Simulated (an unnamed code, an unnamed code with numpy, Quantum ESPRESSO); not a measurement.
# Quantum ESPRESSO and the unnamed code on the carriers of CdF2 (invented, CdI2 type), part 4 of 4

Wanted: the same band-edge quantities of CdF2 (invented, CdI2 type) from two programs at one cell.

Quantum ESPRESSO 7.5 and the unnamed code; DFT PBE, scalar-relativistic, plane waves, GBRV ultrasoft pseudopotentials (the session's first sound run).

So far. Step 7 (Zone-centre phonons and dielectric response, Quantum …): The principal values of the ε∞ are 2.04, 2.61 and 2.61. Mean Born charge (rows field, columns displacement), before the sum rule: Cd1 2.21, F2 -1.10 e. Step 8 (Modes, infrared intensities and the static constant …): The highest mode in this list at Γ, 292.2 cm⁻¹, is mostly motion of F (100 % of the kinetic energy). The strongest infrared line lies at 259 cm⁻¹ (E_u L_3' I), followed by 235 (A_2u L_2' I).

## Step 9: Bands over the whole zone, the unnamed code

This step: DFT PBE, scalar-relativistic, plane waves, PAW; PAW set soft_1 (unnamed code).

The input, input.yaml:

```yaml
crystal:
  lattice:
    - [3.5467314741, 0.0, 0.0]
    - [-1.773365737, 3.0715595569, 0.0]
    - [0.0, 0.0, 4.636120192]
  atoms:
    - { symbol: Cd, position: [0.0, 0.0, 0.0] }
    - { symbol: F, position: [0.3333333333, 0.6666666667, 0.2150320629] }
    - { symbol: F, position: [0.6666666667, 0.3333333333, 0.7849679371] }
kpoints:
  mp_grid: { grid: [6, 6, 4] }
  band_path:
    path:
      - [[0.0, 0.0, 0.0], [0.5, 0.0, 0.0], [0.33333333, 0.33333333, 0.0], [0.0, 0.0, 0.0], [0.0, 0.0, 0.5], [0.5, 0.0, 0.5], [0.33333333, 0.33333333, 0.5], [0.0, 0.0, 0.5]]
      - [[0.5, 0.0, 0.5], [0.5, 0.0, 0.0]]
      - [[0.33333333, 0.33333333, 0.5], [0.33333333, 0.33333333, 0.0]]
    npoints: 8
hamiltonian:
  xc: pbe
  pseudopotentials: { kind: paw, paw: { folder: soft_1 } }
scf:
  occupations: { method: gaussian, width: 0.01 }
  n_extra_bands: 9
output:
  eigenvalues: true
  boltztrap: { nscf_kmesh: [18, 18, 10] }
checkpoint:
  read: start.run
  write: ck
  compress: false
  write_wavefunctions: false
  write_every: 100000
```

Started as:

```console
> dft run input.yaml --threads 4 --pin off --max-ram 9216MiB --backend cpu --events-out ev --progress --plain --runs-dir out
```

Numbers of over 12 decimals in the logs are rounded to 6 here.

Log:

```text
Warning: checkpoint.read: basis.xc_grid differs: saved 2, current 1 (points along each axis for each point of the dense box; where the key is left out runs that use forces, runs that use the stress, dielectric runs by a finite field, finite-displacement phonons, runs of phonons.displacement_patterns under a GGA or a meta-GGA, phonons by method: dfpt, dielectric runs by the response, runs on support functions, runs on [...]
[...]
--- Band table (eV; the first three rows and the last of 24) ---
  k-point 0: bands = [... 13 lower, 1.7784, 2.4086, 2.8847, 2.8847, 6.2580, 12.1150, 15.7986, 17.8063, ... 5 higher]
  k-point 1: bands = [... 13 lower, 1.7519, 2.1030, 2.9144, 2.9144, 6.8402, 11.0238, 17.1944, 17.8893, ... 5 higher]
  k-point 2: bands = [... 13 lower, 1.7265, 1.7797, 2.9429, 2.9429, 7.6050, 9.9487, 17.9827, 17.9827, ... 5 higher]
  k-point 23: bands = [... 13 lower, 1.0588, 1.3245, 2.7853, 2.7853, 10.9026, 12.9352, 14.5648, 14.5648, ... 5 higher]
[key lines of the parts left out:]
SCF converged after 2 iterations
Free energy (F): -9872.038368 eV
Fermi energy:    4.602240 eV
```

It took 3 s on 4 threads of Arm Neoverse V2, shared host; peak memory 0.42 GiB.

This step gave:

- free energy: -9872.0384 eV
- energy per atom: -3290.6795 eV
- volume per atom: 16.84 Å³/atom
- gap on the ground-state mesh: 3.312 eV
- direct gap on the ground-state mesh: 3.373 eV

The electronic bands at the labelled points (eV, zero at the Fermi level of the run; v1 is the highest filled band, c1 the lowest empty one):

| point | v4 | v3 | v2 | v1 | c1 | c2 |
| --- | --- | --- | --- | --- | --- | --- |
| Γ | -2.82 | -2.19 | -1.72 | -1.72 | 1.66 | 7.51 |
| halfway | -3.13 | -2.46 | -2.00 | -1.73 | 3.32 | 8.84 |
| M | -3.63 | -2.87 | -1.97 | -1.66 | 5.57 | 7.43 |
| halfway | -3.42 | -2.87 | -2.03 | -1.91 | 5.73 | 7.95 |
| K | -3.32 | -3.05 | -2.10 | -2.10 | 5.96 | 9.16 |
| halfway | -3.17 | -2.43 | -1.95 | -1.93 | 3.75 | 9.23 |
| Γ | -2.82 | -2.19 | -1.72 | -1.72 | 1.66 | 7.51 |
| halfway | -2.85 | -2.50 | -1.69 | -1.69 | 2.24 | 6.42 |
| A | -2.88 | -2.82 | -1.66 | -1.66 | 3.00 | 5.35 |
| halfway | -3.06 | -2.47 | -2.17 | -1.76 | 4.21 | 6.39 |
| L | -3.52 | -2.55 | -2.01 | -1.75 | 5.84 | 7.53 |
| halfway | -3.50 | -2.83 | -1.93 | -1.77 | 6.04 | 7.92 |
| H | -3.54 | -3.28 | -1.82 | -1.82 | 6.30 | 8.33 |
| halfway | -2.99 | -2.49 | -2.29 | -1.75 | 4.54 | 6.70 |
| A | -2.88 | -2.82 | -1.66 | -1.66 | 3.00 | 5.35 |
| jump to L | -3.52 | -2.55 | -2.01 | -1.75 | 5.84 | 7.53 |
| halfway | -3.57 | -2.73 | -1.97 | -1.70 | 5.67 | 7.67 |
| M | -3.63 | -2.87 | -1.97 | -1.66 | 5.57 | 7.43 |
| jump to H | -3.54 | -3.28 | -1.82 | -1.82 | 6.30 | 8.33 |
| halfway | -3.44 | -3.15 | -1.95 | -1.95 | 6.09 | 9.33 |
| K | -3.32 | -3.05 | -2.10 | -2.10 | 5.96 | 9.16 |

The electronic bands as a text plot (rows in eV, shown from -4.7 to 5.3 only):

```
    5.1 |      +      ++          +     +        +    +
    4.7 |     +         +              +          +
    4.3 |                             +
    3.9 |    +           +           +             +
    3.5 |   +                       +               +
    3.0 |                 +       ++                 ++
    2.6 |  +                    ++
    2.2 | +                +   +
    1.8 |+                  +++
    1.4 |
    0.9 |
    0.5 |
    0.1 |
   -0.3 |
   -0.7 |
   -1.2 |
   -1.6 |*********         ******************   ************
   -2.0 |*********************      ************** **  **********
   -2.4 | ***           ****  ***    ******       **   **
   -2.8 |*** ***********   ***********     **   *******  ***
   -3.2 |*  **    ********* ********  ***    ******* **     *****
   -3.7 | **  *****   **  **        **  ********** **  *******
   -4.1 |   *****        *            ******     **    *****
   -4.5 |        ********                   *****           *****
         Γ      M   K        Γ    A       L   H       A|L  M|H  K
```

The path shows an indirect gap of 3.31 eV (valence top at M, conduction bottom at Γ). The least direct gap is 3.37 eV.

## Step 10: Effective masses, the unnamed code

input.yaml, the sections that differ from step 9:

```yaml
kpoints:
  mp_grid: { grid: [6, 6, 4] }
output:
  eigenvalues: true
  eigenstates:
    kpoints:
      - [0.0, 0.0, 0.0]
      - [0.004515839, -0.002257919, 0.0]
      - [0.0, 0.003910831, 0.0]
      - [0.0, 0.0, 0.005902892]
      - [0.00319318, 0.001168785, 0.0]
      - [0.00319318, -0.004361965, 0.0]
      - [0.00319318, -0.00159659, 0.004173975]
      - [0.00319318, -0.00159659, -0.004173975]
      [... 151 more points cut here ...]
# crystal, hamiltonian, scf, checkpoint: as in step 9
```

Log:

```text
[...]
Crystal: 3 atoms, lattice volume = 50.506 Å³
Basis set: ecut = 420 eV, 981 PW (Γ)
Bands: 26, of which v1, the nominal top of the filled ones, is band 17 counted from 1 (16 counted from 0)
Symmetry: 12 space group operations
[...]
k-points: 24 of 144
[...]
--- Band table (eV; the first three rows and the last of 24) ---
  k-point 0: bands = [... 13 lower, 1.7784, 2.4086, 2.8847, 2.8847, 6.2580, 12.1150, 15.7986, 17.8063, ... 5 higher]
  k-point 1: bands = [... 13 lower, 1.7519, 2.1030, 2.9144, 2.9144, 6.8402, 11.0238, 17.1944, 17.8893, ... 5 higher]
  k-point 2: bands = [... 13 lower, 1.7265, 1.7797, 2.9429, 2.9429, 7.6050, 9.9487, 17.9827, 17.9827, ... 5 higher]
  k-point 23: bands = [... 13 lower, 1.0588, 1.3245, 2.7853, 2.7853, 10.9026, 12.9352, 14.5648, 14.5648, ... 5 higher]
[key lines of the parts left out:]
SCF converged after 2 iterations
Free energy (F): -9872.038368 eV
Fermi energy:    4.602240 eV
```

Elapsed: 1.5 s, on 4 threads; peak memory 0.34 GiB; 5.6 s of CPU time.

Numbers from this step:

- gap: 3.312 eV
- least direct gap at the extrema: 3.373 eV

Principal masses from central differences at 0.008 and 0.03 1/Å; none where several bands meet, where no mass tensor could be fitted or where the gap at the point is too small for a parabola. Band extrema:

| band | point | k1 | k2 | k3 | valleys in the zone | degeneracy | E - E_VBM (eV) | direct gap there (eV) | m1 (m_e) | m2 (m_e) | m3 (m_e) | DOS mass of one valley (m_e) | conductivity mass (m_e) | non-parabolicity (1/eV) |
| --- | --- | --- | --- | --- | --- | --- | --- | --- | --- | --- | --- | --- | --- | --- |
| conduction | Γ | 0 | 0 | 0 | 1 | 1 | 3.312 | 3.373 | 0.472 | 0.472 | 0.644 | 0.523 | 0.518 | - |
| valence | M | 0 | -0.5 | 0 | 3 | 1 | 0 | 7.223 | 1.07 | 5.88 | 13.3 | 4.38 | 2.54 | - |
| valence | A | 0 | 0 | -0.5 | 1 | 2 | -0.0036 | 4.662 | - | - | - | - | - | - |

Cartesian directions of the cell. Directional masses, by row:

| band | point | branch from the edge | offset from the edge (eV) | m along 100 (m_e) | m along 010 (m_e) | m along 001 (m_e) | m along 110 (m_e) | m along 101 (m_e) | m along 011 (m_e) | m along 111 (m_e) |
| --- | --- | --- | --- | --- | --- | --- | --- | --- | --- | --- |
| conduction | Γ | 1 | 0 | 0.472 | 0.472 | 0.644 | 0.472 | 0.544 | 0.544 | 0.518 |
| valence | M | 1 | 0 | 1.07 | 8.58 | 7.72 | 1.9 | 1.88 | 13.4 | 2.76 |
| valence | A | 1 | 0 | 4.27 | 3.64 | 7.84 | 3.89 | 6.3 | 12.5 | 3.85 |
| valence | A | 2 | 0 | 0.965 | 0.965 | 7.84 | 0.963 | 1.69 | 1.53 | 1.45 |

The refined gap is 3.312 eV, within a few meV of the value on the ground-state mesh.

## Step 11: Transport from the interpolated bands, the unnamed code

This step: DFT PBE, scalar-relativistic, plane waves, PAW; PAW set soft_1 (unnamed code with numpy post-processing).

This step gave:

- hole density-of-states mass at 300 K: 18.5 m_e, all valleys
- electron density-of-states mass at 300 K: 0.529 m_e, all valleys; rough where light
- gap used: 3.312 eV

Mean of the diagonal. Table of Seebeck coefficient by n-type doping:

| n-type doping (cm^-3) | 300 K (μV/K) | 600 K (μV/K) | 900 K (μV/K) |
| --- | --- | --- | --- |
| 1.0e17 | -609 | -700 | -753 |
| 1.0e18 | -411 | -501 | -555 |
| 3.0e18 | -318 | -407 | -460 |
| 1.0e19 | -220 | -306 | -358 |
| 3.0e19 | -139 | -216 | -266 |
| 1.0e20 | -72.4 | -130 | -173 |
| 3.0e20 | -36.4 | -70.9 | -102 |
| 1.0e21 | -17.1 | -33.9 | -50.6 |

Mean of the diagonal. The Seebeck coefficient by p-type doping:

| p-type doping (cm^-3) | 300 K (μV/K) | 600 K (μV/K) | 900 K (μV/K) |
| --- | --- | --- | --- |
| 1.0e17 | 1055 | 1130 | 1162 |
| 1.0e18 | 857 | 931 | 963 |
| 3.0e18 | 762 | 837 | 868 |
| 1.0e19 | 659 | 733 | 765 |
| 3.0e19 | 564 | 638 | 670 |
| 1.0e20 | 461 | 535 | 566 |
| 3.0e20 | 367 | 440 | 472 |
| 1.0e21 | 267 | 337 | 368 |

Settings: bands on 18×18×10 points, 1877 star functions (5 a point), sums on 90×90×60; no shift of the gap.

The thermal density-of-states mass of electrons, 0.53 mₑ, agrees with 0.52 mₑ from the curvature and the valley count.

## Step 12: Deformation potentials, the unnamed code

Numbers from this step:

| Item | Value |
| --- | --- |
| modulus for uniform scaling (Voigt) | 32.8 GPa |
| conduction volume potential | 0.331 eV, from the deepest semicore band |
| valence volume potential | 0.678 eV, from the deepest semicore band |
| longitudinal constants | 97.4, 97.4, 8 GPa, along x, y and z of the run's Cartesian frame, ions relaxed |
| effective acoustic potentials | 1.12, 1.14 eV, electrons and holes, as the scattering model takes them: the volume part, with a shear part where a uniaxial potential or b and d were obtained; below cubic symmetry the r.m.s. over the strain directions that were run, each counted once |
| volume deformation potential of the gap | -0.346 eV, dE_gap/dlnV |

Central differences at +-0.005; hydro per unit volume strain; mean over a degenerate set; potential at the nuclei: smooth potential under a Gaussian of 0.2 Å, mean over atoms; neither reference gives absolute potentials. Deformation, by row:

| strain | band | point | kx (Å⁻¹) | ky (Å⁻¹) | kz (Å⁻¹) | dE/d(strain), from the electrostatic potential at the nuclei (eV) | the same from the deepest semicore band (eV) | lowest branch less the mean (eV) | highest branch less the mean (eV) |
| --- | --- | --- | --- | --- | --- | --- | --- | --- | --- |
| hydro | conduction | Γ | 0 | 0 | 0 | -1.003 | 0.331 | - | - |
| hydro | valence | M | -0.886 | 0.511 | 0 | -0.656 | 0.678 | - | - |
| xx | conduction | Γ | 0 | 0 | 0 | -2.252 | -0.283 | - | - |
| xx | valence | M | -0.886 | 0.511 | 0 | -0.065 | 1.903 | - | - |
| xx | valence | M | 0 | -1.023 | 0 | -2.067 | -0.099 | - | - |
| zz | conduction | Γ | 0 | 0 | 0 | 1.513 | 1.561 | - | - |
| zz | valence | M | -0.886 | 0.511 | 0 | -0.495 | -0.448 | - | - |

One per cent more volume, by uniform scaling, moves the gap of 3.31 eV by -3 meV.

## Step 13: Zone-centre phonons and dielectric response, the unnamed code

The force constants come from the linear response of the density to a displacement.

This step: DFT PBE, scalar-relativistic, plane waves, PAW; PAW set soft_1 (unnamed code).

input.yaml, the sections that differ from step 10:

```yaml
scf:
  occupations: { method: fixed }
output:
  eigenvalues: true
phonons:
  method: dfpt
  dielectric: true
  rigid_motions: translations
# crystal, kpoints, hamiltonian: as in step 10
# checkpoint: removed
```

Log:

```text
[...]
Crystal: 3 atoms, lattice volume = 50.506 Å³
Basis set: ecut = 420 eV, 981 PW (Γ), exchange–correlation on 48×48×64 points (8 copies of the dense FFT grid, shifted against one another)
Bands: 21, of which v1, the nominal top of the filled ones, is band 17 counted from 1 (16 counted from 0)
Symmetry: 12 space group operations
k-points: 47 of 144 (irreducible under 2 space group operations, time reversal used)
[...]
optical modes at Γ + LO–TO along q̂ = [1.0000, 0.0000, 0.0000]:
      ω (cm⁻¹)  modes    IR ((D/Å)²/amu)
[...]
optical modes at Γ + LO–TO along q̂ = [0.0000, 1.0000, 0.0000]:
      ω (cm⁻¹)  modes    IR ((D/Å)²/amu)
[...]
optical modes at Γ + LO–TO along q̂ = [0.0000, 0.0000, 1.0000]:
      ω (cm⁻¹)  modes    IR ((D/Å)²/amu)
        232.69      2             0.0000
        254.02      2            10.7419
        291.52      1             0.0000
        304.96      1             1.8462
[key lines of the parts left out:]
SCF converged after 11 iterations
Free energy (F): -9872.038269 eV
Fermi energy:    2.946456 eV
```

It took 17 s on 4 threads; peak memory 0.51 GiB.

Numbers from this step:

- free energy: -9872.0383 eV
- energy per atom: -3290.6794 eV
- VBM k: 0, -0.5, 0
- CBM k: 0, 0, 0
- point group: -3m
- gap on the ground-state mesh: 3.311 eV

ε∞:

```
2.61 0.00 0.00
0.00 2.61 0.00
0.00 0.00 2.04
```

ε₀ (ions relaxed, fixed cell):

```
6.13 0.00 0.00
0.00 6.13 0.00
0.00 0.00 3.46
```

Born charge (rows field, columns displacement) (e), principal values of the symmetric part by kind of site:

| atom | atoms with these values | low | middle | high | mean |
| --- | --- | --- | --- | --- | --- |
| Cd1 | 1 | 1.51 | 2.57 | 2.57 | 2.22 |
| F2 | 2 | -1.29 | -1.29 | -0.75 | -1.11 |

In full for F2:

```
-1.29  0.00  0.00
 0.00 -1.29  0.00
 0.00  0.00 -0.75
```

The ions raise the dielectric constant from 2.42 to 5.24, as means over the axes. At Γ itself the modes leave out the LO-TO term; with it the longitudinal polar modes lie above their transverse partners.

## Step 14: What came out

- gap: 3.25 (Quantum ESPRESSO), 3.31 (unnamed code) eV
- electron conductivity mass: 0.517 (Quantum ESPRESSO), 0.518 (unnamed code) mₑ
- Seebeck, n-type 1e19 cm⁻³, 300 K: -220 (Quantum ESPRESSO), -219 (unnamed code) µV/K
- Seebeck, p-type 1e19 cm⁻³, 300 K: 657 (Quantum ESPRESSO), 659 (unnamed code) µV/K
- volume deformation potential of the gap: 0.223 (Quantum ESPRESSO), -0.346 (unnamed code) eV
- bulk modulus: 7.8 (Quantum ESPRESSO), 7.8 (unnamed code) GPa
- ε∞: 2.42 (Quantum ESPRESSO), 2.42 (unnamed code)
- static dielectric constant: 5.12 (Quantum ESPRESSO), 5.24 (unnamed code)

The gaps differ by 57 meV. Among the quantities of the table that exceed 0.2 in their units, and the masses, the largest relative difference is in the volume deformation potential of the gap (164 %), and the median over these 8 is 0.4 %. The programs use different potentials, which explains part of the differences. The dielectric responses stand on different k-meshes in the two programs, which bears on ε∞ and the Born charges. Potentials of a single edge depend on each program's reference level, so only differences of edges are ranked here. The runs shown took, of CPU time, 81 s in the unnamed code, on shared hosts. The structure was relaxed in Quantum ESPRESSO beforehand. The strained runs behind the potentials are not shown. Semilocal functionals usually give gaps that are too small, and light masses that are too light along with them. Spin–orbit coupling is left out, which can shift and split bands of the heavier elements. The structure was built on a prototype and is not known to exist; its stability against other structures was not tested. Heavy hole masses rest on level differences of a few meV, which the changing plane-wave count disturbs at this cutoff; they can be off by a quarter.

[Launcher and loader lines and one remark on files are left out of these logs.]

[Logs are printed without paths, hosts, clocks, repeated set-up lines and the standing remarks that a program may print on its own settings, such as how far it seeks lower states.]

[Hosts, paths, dates, database ids (printed as entryN), source tags and the programs' standing remarks are cut or masked in the printed files.]
